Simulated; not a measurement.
# 1T-SnSe2 3 layers, AA: dipole of the cell against applied field, fitted and tested on a withheld row

System: 1T-SnSe2 3 layers, AA, 6 Se and 3 Sn in the cell. Cell as run: a = 3.835, b = 3.835, c = 33.197 Å, angles 90.0, 90.0, 120.0°, 9 atoms. From the study “3-layer 1T-SnSe2 (AA) in a perpendicular field”.

Method: plane-wave DFT, PBE-D3(BJ), built-in PAW; response to a field along the normal, atoms held. The program's warnings: xc potential rough in thin density. Semilocal functionals give gaps that are too small, and excitons are not included. Spin-orbit coupling is left out, which matters for the bands of elements this heavy.

The table, with one value held back:

```csv
applied field (V/Å),dipole of the cell (e·Å)
-0.1,-0.1153
0,0.0000
0.1,0.1153
0.2,?
0.3,0.3460
```

Choose a law, fit it, and give the withheld dipole of the cell (applied field = 0.2 V/Å).

**Law.** In a weak field the induced dipole is proportional to the field, so the points should lie on a straight line whose intercept is the permanent dipole. In symbols, p = c0 + c1 F, with dipole of the cell in e·Å.

**Fit.** Least squares on 4 rows: the means are 0.075 for F and 0.0865 for the value; the sums about the means are Sxx = 0.0875 and Sxy = 0.10091. So c1 = Sxy/Sxx = 1.15326 and c0 = 0.0865 − c1 × 0.075 = 5.7143e-6.

```csv
applied field (V/Å),computed,fit,computed − fit
-0.1,-0.1153,-0.11532,0.00002
0,0.0000,0.00001,-0.00001
0.1,0.1153,0.11533,-0.00003
0.3,0.3460,0.34598,0.00002
```

The slope, 1.15 e Å²/V, is the response of the cell; times 14.40 eV Å it is a polarisability volume α of 16.6 Å³. Over the cell's area of 12.74 Å², 4πα/A = 16.4 Å, which in a slab model is d (1 − 1/ε).

**Prediction.** At applied field = 0.2 V/Å the law predicts 0.23066 e·Å. The computed value is 0.2306 e·Å, within one unit of its last digit of the prediction. The row lies between fitted rows, so this is an interpolation. The miss is of the size of the rounding of the printed values.

Wall times in the study that this comes from, which may hold more runs than are used here (PBE-D3(BJ), SnSe2, 9 atoms, k-mesh 12×12×1, cutoff 420 eV), all on 4 threads of Intel Xeon at 2.50GHz (Skylake/Cascade Lake), shared host:

| run | runs | wall time |
| --- | --- | --- |
| SCF, bands and DOS | 1 | 73 s |
| SCF and bands | 4 | 73 to 84 s each |

[Logs are printed without paths, hosts, clocks, repeated set-up lines and the standing remarks that a program may print on its own settings, such as how far it seeks lower states.]

[Hosts, paths, dates, database ids (printed as entryN), source tags and the programs' standing remarks are cut or masked in the printed files.]

[Maps of the electrostatic potential energy from the program leave out the sawtooth potential of an applied field or a dipole correction, so their vacuum need not be flat; planar profiles and work functions include it.]
